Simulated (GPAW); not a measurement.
## WGe2As4 monolayer: dipole along the normal against field, fitted and tested on a withheld row

System: WGe2As4 monolayer, 4 As, 2 Ge and 1 W in the cell. Cell as run: a = 3.686, b = 3.686, c = 28.231 Å, angles 90.0, 90.0, 120.0°, 7 atoms. From the study “Screening of a field by WGe2As4 monolayer”.

Method: GPAW, PAW setups; layer in a repeated cell with vacuum, relaxation of atoms and in-plane cell; induced dipole against applied field (GPAW 26.7.0). Settings shared by all rows: cutoff 400 eV. The levels nearest the Fermi level on the mesh lie 0.574 eV apart, so the slab is gapped there: the smearing puts the Fermi level inside the gap, and from either face the ionisation energy is the work function plus 0.30 eV. Both are Kohn-Sham levels on the mesh, and semilocal gaps are too small, so the affinity tends to come out too large and the ionisation energy too small. The layer's cell and atoms come from the relaxation; spin-orbit coupling and temperature are left out.

The table, with one value held back:

```
field (V/Å)  dipole along the normal (e·Å)
       -0.2                        -0.1603
       -0.1                        -0.0802
      -0.05                        -0.0401
          0                         0.0029
       0.05                              ?
        0.1                         0.0802
        0.2                         0.1603
        0.3                         0.2406
```

Q: What dipole along the normal should the row at field = 0.05 V/Å hold? Fit a suitable law to the other rows.

**Law.** In a weak field the induced dipole is proportional to the field, so the points should lie on a straight line whose intercept is the permanent dipole. In symbols, p = c0 + c1 F, with dipole along the normal in e·Å.

**Fit.** Least squares on 7 rows: the means are 0.0357143 for F and 0.0290571 for the value; the sums about the means are Sxx = 0.183571 and Sxy = 0.147081. So c1 = Sxy/Sxx = 0.801218 and c0 = 0.0290571 − c1 × 0.0357143 = 4.4222e-4.

```
field (V/Å)  computed       fit  computed − fit
       -0.2   -0.1603  -0.15980        -0.00050
       -0.1   -0.0802  -0.07968        -0.00052
      -0.05   -0.0401  -0.03962        -0.00048
          0    0.0029   0.00044         0.00246
        0.1    0.0802   0.08056        -0.00036
        0.2    0.1603   0.16069        -0.00039
        0.3    0.2406   0.24081        -0.00021
```

The slope, 0.801 e Å²/V, is the response of the cell; times 14.40 eV Å it is a polarisability volume α of 11.5 Å³. Over the cell's area of 11.76 Å², 4πα/A = 12.3 Å, which in a slab model is d (1 − 1/ε).

**Prediction.** At field = 0.05 V/Å the law predicts 0.04050 e·Å. The computed value is 0.0401 e·Å, 0.00040 below the prediction. The row lies between fitted rows, so this is an interpolation. The miss is smaller than the rms residual of the fit, 0.00101.

Measured cost of this study's runs, whether or not they are used above (GPAW, whole script, PBE, Ge2As4W, 7 atoms, k-mesh 9×9, cutoff 400 eV): 8 runs, 1.7 to 7 min each, on 1 thread of Arm Neoverse V1, shared host.

[Logs are printed without paths, hosts, clocks, repeated set-up lines and the standing remarks that a program may print on its own settings, such as how far it seeks lower states.]

[Hosts, paths, dates, database ids (printed as entryN), source tags and the programs' standing remarks are cut or masked in the printed files.]
